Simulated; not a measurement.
# Amorphous B2O3: valence band and core levels, part 4 of 7

Wanted: XPS lines and valence band of amorphous B2O3, from a random start taken through short hot and cool dynamics.

DFT, PBEsol, plane-wave PAW, scalar-relativistic; PAW set soft_1.

So far. Step 4 (Dynamics at 1430 K): Beyond half the shortest lattice vector, 3.8 Å, g(r) counts periodic images.

### Step 5. Dynamics at 300 K

A short run with the thermostat set to 300 K, starting from rest and too brief to equilibrate, lets it settle further; the cutoff and mesh are cut down, since only a plausible structure is wanted.

File input.yaml:

```yaml
crystal:
  lattice:
    - [7.5910226672, 0.0, 0.0]
    - [0.0, 7.5910226672, 0.0]
    - [0.0, 0.0, 7.5910226672]
  atoms:
    - { symbol: B, position: [0.786458329, 0.9072264122, 0.6175919953] }
    - { symbol: B, position: [-0.0195806445, 0.4741464601, 0.2231250885] }
    - { symbol: B, position: [0.1027470401, 0.3189978668, -0.0626717278] }
    - { symbol: B, position: [0.7528078852, 0.6558050001, 0.4019603802] }
    - { symbol: B, position: [0.5860267918, 0.7284030232, 0.8887230785] }
    - { symbol: B, position: [0.9015378143, 0.3274714201, 0.4749294893] }
    - { symbol: B, position: [0.4859699714, 0.8975394359, 0.4768648045] }
    - { symbol: B, position: [0.5868549745, 0.8982344253, 0.1689741138] }
    - { symbol: B, position: [0.6910927439, 0.1910708116, 0.3136914036] }
    - { symbol: B, position: [0.7165452294, 0.4707728084, 0.7363130068] }
    - { symbol: B, position: [0.3886861439, 0.3884518507, 0.7348091451] }
    - { symbol: B, position: [0.5208490022, 0.422092557, 0.4743667354] }
    - { symbol: B, position: [0.3136566153, 0.8523303913, 0.7273024908] }
    - { symbol: B, position: [0.0330574346, 1.0004646858, 0.8337540564] }
    - { symbol: O, position: [0.5602450238, 0.282678354, 0.3763863339] }
    - { symbol: O, position: [0.5076222344, 0.8305184194, 1.3107985632] }
    - { symbol: O, position: [0.8657817838, 0.4110680813, 0.633818089] }
    - { symbol: O, position: [0.3235438669, 0.8666132059, 0.5467911665] }
    - { symbol: O, position: [0.8168428716, 0.8029110324, 1.4853383979] }
    - { symbol: O, position: [0.0213285534, 1.4762423892, 0.0482000949] }
    - { symbol: O, position: [0.8506564584, 0.1678750519, 0.3972127597] }
    - { symbol: O, position: [-0.4040151638, 0.8519806155, 1.0041820743] }
    - { symbol: O, position: [-0.1670093075, 0.5838052498, 0.2484551111] }
    - { symbol: O, position: [-0.3420944052, 0.0759117786, 0.2064003543] }
    - { symbol: O, position: [0.0298796536, 1.1512407908, 0.9369525156] }
    - { symbol: O, position: [0.5666096536, 0.3702094614, 0.7663306997] }
    - { symbol: O, position: [0.7276412524, 0.613321613, 0.8380699089] }
    - { symbol: O, position: [0.1704997105, 0.9002672156, 0.8258932084] }
    - { symbol: O, position: [0.2492835224, 0.3589396187, -0.1432491561] }
    - { symbol: O, position: [-0.15042649, 0.964150523, 0.7758355453] }
    - { symbol: O, position: [0.0437517109, 0.3898558185, 0.3577400751] }
    - { symbol: O, position: [0.6127261095, 0.5869589551, 0.4823175122] }
    - { symbol: O, position: [0.4423782814, 0.7430033126, -0.2122598972] }
    - { symbol: O, position: [-0.3808386267, 0.9596035894, 0.5912104825] }
    - { symbol: O, position: [0.3416392266, 0.4106298001, 0.5672085623] }
kpoints:
  mp_grid: { grid: [1, 1, 1] }
scf:
  occupations: { method: fermi_dirac, width: 0.1 }
  n_extra_bands: 23
hamiltonian:
  xc: pbesol
  pseudopotentials: { kind: paw, paw: { folder: soft_1 }, xc_functional: pbe }
output:
  forces: true
basis:
  ecutwfc: 320
md:
  timestep: 1.5
  n_steps: 264
  ensemble: nvt_langevin
  temperature: 300
  seed: 1
```

Command:

```sh
$ dft run input.yaml --threads 8 --pin off --max-ram 23552MiB --backend cpu --events-out ev --progress --plain --runs-dir out
```

Numbers of over 12 decimals in the logs are rounded to 6 here.

Output:

```text
[...]
Crystal: 35 atoms, lattice volume = 437.422 Å³
Basis set: ecut = 320 eV, 5695 PW (Γ), exchange–correlation on 90×90×90 points (8 copies of the dense FFT grid, shifted against one another)
Bands: 107, of which v1, the nominal top of the filled ones, is band 84 counted from 1 (83 counted from 0)
Symmetry: 1 space group operations
k-points: 1
[...]
SCF iter   1: F=—  HF=-13946.552434 eV  |F-HF|=—  |Δ(HF+E_count)|=         —  Δρ=1.09e-1  dr2=4.56e1  ethr=3.10e-3  ⟨swp⟩=7.0  Hψ=496  notcnv=0
[...]
SCF iter  12: F=-13932.771017 eV  HF=-13932.771017 eV  |F-HF|=4.55e-10  |Δ(HF+E_count)|=   9.93e-8  Δρ=2.19e-6  dr2=1.79e-8  ethr=2.08e-11  ⟨swp⟩=4.0  Hψ=336  notcnv=0
SCF 1 converged in 12 iterations: F = -13932.771017 eV  dr2 = 1.79e-8
[...]
md step     0: t =     0.00 fs  T =     0.0 K  F+E_penalty+E_count = -13932.77101654 eV  E_kin = 0.000000 eV  (12 SCF iters)
[...]
SCF iter   8: F=-13933.168935 eV  HF=-13933.168935 eV  |F-HF|=7.16e-9  |Δ(HF+E_count)|=   4.85e-8  Δρ=2.34e-6  dr2=1.88e-8  ethr=2.08e-11  ⟨swp⟩=5.0  Hψ=340  notcnv=0
SCF 2 converged in 8 iterations: F = -13933.168935 eV  dr2 = 1.88e-8
[...]
md step     1: t =     1.50 fs  T =    96.6 K  F+E_penalty+E_count = -13933.16893546 eV  E_kin = 0.436958 eV  (8 SCF iters)
[...]
SCF iter   9: F=-13934.131431 eV  HF=-13934.131431 eV  |F-HF|=6.43e-9  |Δ(HF+E_count)|=   1.20e-8  Δρ=1.37e-6  dr2=7.94e-9  ethr=2.08e-11  ⟨swp⟩=5.0  Hψ=346  notcnv=0
SCF 3 converged in 9 iterations: F = -13934.131431 eV  dr2 = 7.94e-9
md step     2: t =     3.00 fs  T =   308.1 K  F+E_penalty+E_count = -13934.13143066 eV  E_kin = 1.394052 eV  (9 SCF iters)
[... from here on, the SCF cycles and remarks between the steps are left out ...]
md step     3: t =     4.50 fs  T =   521.2 K  F+E_penalty+E_count = -13935.18341526 eV  E_kin = 2.358186 eV  (9 SCF iters)
md step     4: t =     6.00 fs  T =   692.2 K  F+E_penalty+E_count = -13935.93929597 eV  E_kin = 3.131420 eV  (9 SCF iters)
md step     5: t =     7.50 fs  T =   724.8 K  F+E_penalty+E_count = -13936.19494108 eV  E_kin = 3.279088 eV  (7 SCF iters)
md step     6: t =     9.00 fs  T =   672.6 K  F+E_penalty+E_count = -13936.00132377 eV  E_kin = 3.042851 eV  (7 SCF iters)
md step     7: t =    10.50 fs  T =   588.6 K  F+E_penalty+E_count = -13935.67173978 eV  E_kin = 2.662716 eV  (7 SCF iters)
md step     8: t =    12.00 fs  T =   554.6 K  F+E_penalty+E_count = -13935.60853524 eV  E_kin = 2.509085 eV  (7 SCF iters)
md step     9: t =    13.50 fs  T =   611.1 K  F+E_penalty+E_count = -13935.91046752 eV  E_kin = 2.764872 eV  (7 SCF iters)
md step    10: t =    15.00 fs  T =   685.3 K  F+E_penalty+E_count = -13936.36748371 eV  E_kin = 3.100265 eV  (9 SCF iters)
md step    11: t =    16.50 fs  T =   738.5 K  F+E_penalty+E_count = -13936.73860103 eV  E_kin = 3.341152 eV  (7 SCF iters)
md step    12: t =    18.00 fs  T =   761.8 K  F+E_penalty+E_count = -13936.85007257 eV  E_kin = 3.446499 eV  (7 SCF iters)
md step    13: t =    19.50 fs  T =   730.5 K  F+E_penalty+E_count = -13936.68418777 eV  E_kin = 3.304735 eV  (7 SCF iters)
md step    14: t =    21.00 fs  T =   630.7 K  F+E_penalty+E_count = -13936.33381746 eV  E_kin = 2.853146 eV  (7 SCF iters)
md step    15: t =    22.50 fs  T =   525.4 K  F+E_penalty+E_count = -13935.97012731 eV  E_kin = 2.376797 eV  (7 SCF iters)
md step    16: t =    24.00 fs  T =   473.6 K  F+E_penalty+E_count = -13935.74673956 eV  E_kin = 2.142778 eV  (7 SCF iters)
md step    17: t =    25.50 fs  T =   453.9 K  F+E_penalty+E_count = -13935.73451085 eV  E_kin = 2.053491 eV  (7 SCF iters)
md step    18: t =    27.00 fs  T =   503.7 K  F+E_penalty+E_count = -13935.93567200 eV  E_kin = 2.278933 eV  (7 SCF iters)
md step    19: t =    28.50 fs  T =   550.9 K  F+E_penalty+E_count = -13936.25944188 eV  E_kin = 2.492304 eV  (7 SCF iters)
md step    20: t =    30.00 fs  T =   622.8 K  F+E_penalty+E_count = -13936.55432715 eV  E_kin = 2.817473 eV  (9 SCF iters)
md step    21: t =    31.50 fs  T =   619.0 K  F+E_penalty+E_count = -13936.68430027 eV  E_kin = 2.800532 eV  (7 SCF iters)
md step    22: t =    33.00 fs  T =   597.9 K  F+E_penalty+E_count = -13936.61523741 eV  E_kin = 2.705005 eV  (7 SCF iters)
md step    23: t =    34.50 fs  T =   524.6 K  F+E_penalty+E_count = -13936.41816569 eV  E_kin = 2.373287 eV  (7 SCF iters)
md step    24: t =    36.00 fs  T =   481.4 K  F+E_penalty+E_count = -13936.27502932 eV  E_kin = 2.177788 eV  (7 SCF iters)
md step    25: t =    37.50 fs  T =   497.0 K  F+E_penalty+E_count = -13936.36403858 eV  E_kin = 2.248266 eV  (7 SCF iters)
md step    26: t =    39.00 fs  T =   556.7 K  F+E_penalty+E_count = -13936.67517612 eV  E_kin = 2.518615 eV  (7 SCF iters)
md step    27: t =    40.50 fs  T =   623.6 K  F+E_penalty+E_count = -13937.04220216 eV  E_kin = 2.821021 eV  (7 SCF iters)
md step    28: t =    42.00 fs  T =   655.1 K  F+E_penalty+E_count = -13937.25229030 eV  E_kin = 2.963526 eV  (7 SCF iters)
md step    29: t =    43.50 fs  T =   626.8 K  F+E_penalty+E_count = -13937.22399351 eV  E_kin = 2.835812 eV  (7 SCF iters)
md step    30: t =    45.00 fs  T =   590.7 K  F+E_penalty+E_count = -13937.03162632 eV  E_kin = 2.672388 eV  (9 SCF iters)
md step    31: t =    46.50 fs  T =   526.2 K  F+E_penalty+E_count = -13936.81281155 eV  E_kin = 2.380373 eV  (7 SCF iters)
md step    32: t =    48.00 fs  T =   509.9 K  F+E_penalty+E_count = -13936.72503900 eV  E_kin = 2.306687 eV  (7 SCF iters)
md step    33: t =    49.50 fs  T =   512.8 K  F+E_penalty+E_count = -13936.79038866 eV  E_kin = 2.319817 eV  (7 SCF iters)
md step    34: t =    51.00 fs  T =   535.6 K  F+E_penalty+E_count = -13936.93742577 eV  E_kin = 2.423328 eV  (7 SCF iters)
md step    35: t =    52.50 fs  T =   586.2 K  F+E_penalty+E_count = -13937.10050309 eV  E_kin = 2.652042 eV  (7 SCF iters)
md step    36: t =    54.00 fs  T =   586.1 K  F+E_penalty+E_count = -13937.22147447 eV  E_kin = 2.651497 eV  (7 SCF iters)
md step    37: t =    55.50 fs  T =   605.4 K  F+E_penalty+E_count = -13937.28255855 eV  E_kin = 2.738779 eV  (7 SCF iters)
md step    38: t =    57.00 fs  T =   595.7 K  F+E_penalty+E_count = -13937.28198364 eV  E_kin = 2.695125 eV  (7 SCF iters)
md step    39: t =    58.50 fs  T =   528.1 K  F+E_penalty+E_count = -13937.22817732 eV  E_kin = 2.388961 eV  (7 SCF iters)
[...]
md step    59: t =    88.50 fs  T =   502.8 K  F+E_penalty+E_count = -13937.53063615 eV  E_kin = 2.274570 eV  (7 SCF iters)
md step    60: t =    90.00 fs  T =   516.2 K  F+E_penalty+E_count = -13937.61048157 eV  E_kin = 2.335369 eV  (9 SCF iters)
md step    61: t =    91.50 fs  T =   497.1 K  F+E_penalty+E_count = -13937.60370675 eV  E_kin = 2.249013 eV  (7 SCF iters)
md step    62: t =    93.00 fs  T =   484.9 K  F+E_penalty+E_count = -13937.53564640 eV  E_kin = 2.193859 eV  (7 SCF iters)
md step    63: t =    94.50 fs  T =   450.8 K  F+E_penalty+E_count = -13937.42905390 eV  E_kin = 2.039676 eV  (7 SCF iters)
md step    64: t =    96.00 fs  T =   437.2 K  F+E_penalty+E_count = -13937.34000458 eV  E_kin = 1.977894 eV  (7 SCF iters)
md step    65: t =    97.50 fs  T =   442.3 K  F+E_penalty+E_count = -13937.31689538 eV  E_kin = 2.001074 eV  (7 SCF iters)
md step    66: t =    99.00 fs  T =   438.7 K  F+E_penalty+E_count = -13937.34176325 eV  E_kin = 1.984623 eV  (7 SCF iters)
md step    67: t =   100.50 fs  T =   417.0 K  F+E_penalty+E_count = -13937.34723677 eV  E_kin = 1.886347 eV  (7 SCF iters)
md step    68: t =   102.00 fs  T =   384.1 K  F+E_penalty+E_count = -13937.30406971 eV  E_kin = 1.737485 eV  (7 SCF iters)
md step    69: t =   103.50 fs  T =   387.0 K  F+E_penalty+E_count = -13937.25000329 eV  E_kin = 1.750668 eV  (7 SCF iters)
[...]
SCF iter   9: F=-13937.231767 eV  HF=-13937.231767 eV  |F-HF|=6.13e-9  |Δ(HF+E_count)|=   2.13e-8  Δρ=1.95e-6  dr2=1.36e-8  ethr=2.08e-11  ⟨swp⟩=4.0  Hψ=340  notcnv=0
SCF 71 converged in 9 iterations: F = -13937.231767 eV  dr2 = 1.36e-8
md step    70: t =   105.00 fs  T =   383.5 K  F+E_penalty+E_count = -13937.23176741 eV  E_kin = 1.734794 eV  (9 SCF iters)
SCF iter   1: F=—  HF=-13937.279651 eV  |F-HF|=—  |Δ(HF+E_count)|=         —  Δρ=5.92e-4  dr2=1.21e-3  ethr=8.22e-6  ⟨swp⟩=5.0  Hψ=237  notcnv=0  defer=14
[...]
SCF iter   2: F=—  HF=-13937.279199 eV  |F-HF|=—  |Δ(HF+E_count)|=   4.52e-4  Δρ=2.57e-4  dr2=1.77e-4  ethr=7.22e-7  ⟨swp⟩=2.0  Hψ=187  notcnv=0  defer=14
S
```

It took 1.8 min on 8 threads of Arm Neoverse V2, shared host; peak memory 0.43 GiB; 12 min of CPU time.

The trajectory, sampled:

```tsv
time (fs)	T (K)	potential (meV/atom)
0.0	0	0.0
27.0	504	-90.4
52.5	586	-123.7
79.5	401	-122.5
105.0	383	-127.5
132.0	385	-137.7
159.0	388	-138.7
184.5	374	-132.0
211.5	339	-133.6
237.0	369	-145.4
264.0	271	-135.6
291.0	305	-137.0
316.5	332	-141.1
343.5	318	-142.6
369.0	351	-146.8
396.0	342	-154.3
```

Mean square displacement at the end: B 0.12 Å², O 0.31 Å².

Positions (Å) and forces (eV/Å) at 396.0 fs:

```xyz
35
Lattice="7.591 0.000 0.000 0.000 7.591 0.000 0.000 0.000 7.591" Properties=species:S:1:pos:R:3:forces:R:3 pbc="T T T"
B     5.964    6.753    4.308    0.137    0.921   -0.432
B    -0.121    3.049    1.803   -0.573    0.200    0.819
B     1.018    2.227   -0.465   -1.554   -0.494    1.798
B     5.746    4.749    2.733    0.160    0.505    1.184
B     4.395    5.408    6.866    0.970   -0.717   -0.373
B     6.553    2.385    3.836    0.082   -1.082   -1.043
B     3.557    6.644    3.650   -0.409   -0.090    1.947
B     4.367    7.056    1.227    0.004    0.949    1.757
B     4.679    1.590    2.222   -1.246    2.014   -0.803
B     5.475    3.497    5.732   -2.717   -0.099    2.222
B     3.091    2.871    5.634   -0.781   -0.060   -1.478
B     3.610    3.350    3.260    0.214   -0.668   -0.881
B     2.221    6.114    5.662   -0.162   -0.034    1.345
B     0.248    7.611    5.957    0.877   -0.609    0.699
O     3.643    2.540    2.102    0.359   -0.685    0.652
O     3.607    6.702    9.906   -1.060   -0.254   -0.249
O     6.474    3.075    5.007    2.679   -0.525   -1.601
O     2.369    6.432    4.385    1.353    0.312   -3.249
O     6.329    5.914   10.873    0.486   -1.052   -0.408
O     0.522   10.498    0.651    0.797   -0.261   -0.744
O     5.433    1.746    3.328    0.768   -0.096    1.072
O    -2.880    6.186    7.907    0.620   -0.599   -0.649
O    -1.170    3.990    1.831   -0.194    0.242    0.248
O    -2.676    0.700    1.218    0.091    0.469   -0.112
O     0.394    8.669    6.797   -0.946    0.088   -0.366
O     4.375    2.660    6.020    0.340    0.671   -0.393
O     5.546    4.676    6.430   -1.500    0.717   -0.545
O     1.136    6.586    6.295   -1.357    0.088    0.078
O     2.048    2.655   -1.138    1.388    0.845   -0.359
O    -0.714    7.597    4.996   -0.892   -1.152   -0.377
O     0.096    2.365    3.012   -0.416    0.650   -0.359
O     4.525    4.377    3.341    0.451    0.678   -0.096
O     3.107    5.389   -1.166    0.814   -0.855   -0.442
O    -2.971    6.982    4.486    0.393    0.003    0.296
O     2.727    3.129    4.275    0.824   -0.018    0.846
```

From the last frames. Table of pair distribution g(r) by r; read off at these points:

```tsv
r (Å)	O–O	O–B	B–B
0.03	0	0	0
0.30	0	0	0
0.56	0	0	0
0.76	0	0	0
1.03	0	0	0
1.30	0	4.51	0
1.56	0	0	0
1.76	0	0	0
2.03	0	0	0
2.29	4.53	0	0.636
2.36	6.95	0	1.56
2.56	0.363	0.238	3.27
2.76	1.02	0.323	0.440
3.02	0.748	0.781	0.146
3.16	1.70	0.962	1.68
3.29	0.412	0.763	1.24
3.55	1.11	1.96	0.423
3.75	0.591	1.58	0.190
4.02	1.10	0.497	0.911
4.28	1.33	0.595	1.57
4.35	2.01	0.753	0.636
4.55	1.28	0.657	1.03
4.68	1.63	0.884	0.945
4.75	0.843	0.543	1.69
5.01	0.650	1.04	0.983
5.15	1.20	0.891	0.908
5.28	0.298	0.791	1.17
```

Beyond half the shortest lattice vector, 3.8 Å, g(r) counts periodic images.

Numbers from this step:

- free energy: -13938.1722 eV
- Fermi energy: 2.865 eV
- gap by band count: 5.538 eV

[end of part 4 of 7]

[Logs are printed without paths, hosts, clocks, repeated set-up lines and the standing remarks that a program may print on its own settings, such as how far it seeks lower states.]

[Hosts, paths, dates, database ids (printed as entryN), source tags and the programs' standing remarks are cut or masked in the printed files.]

[Maps of the electrostatic potential energy from the program leave out the sawtooth potential of an applied field or a dipole correction, so their vacuum need not be flat; work functions include it.]
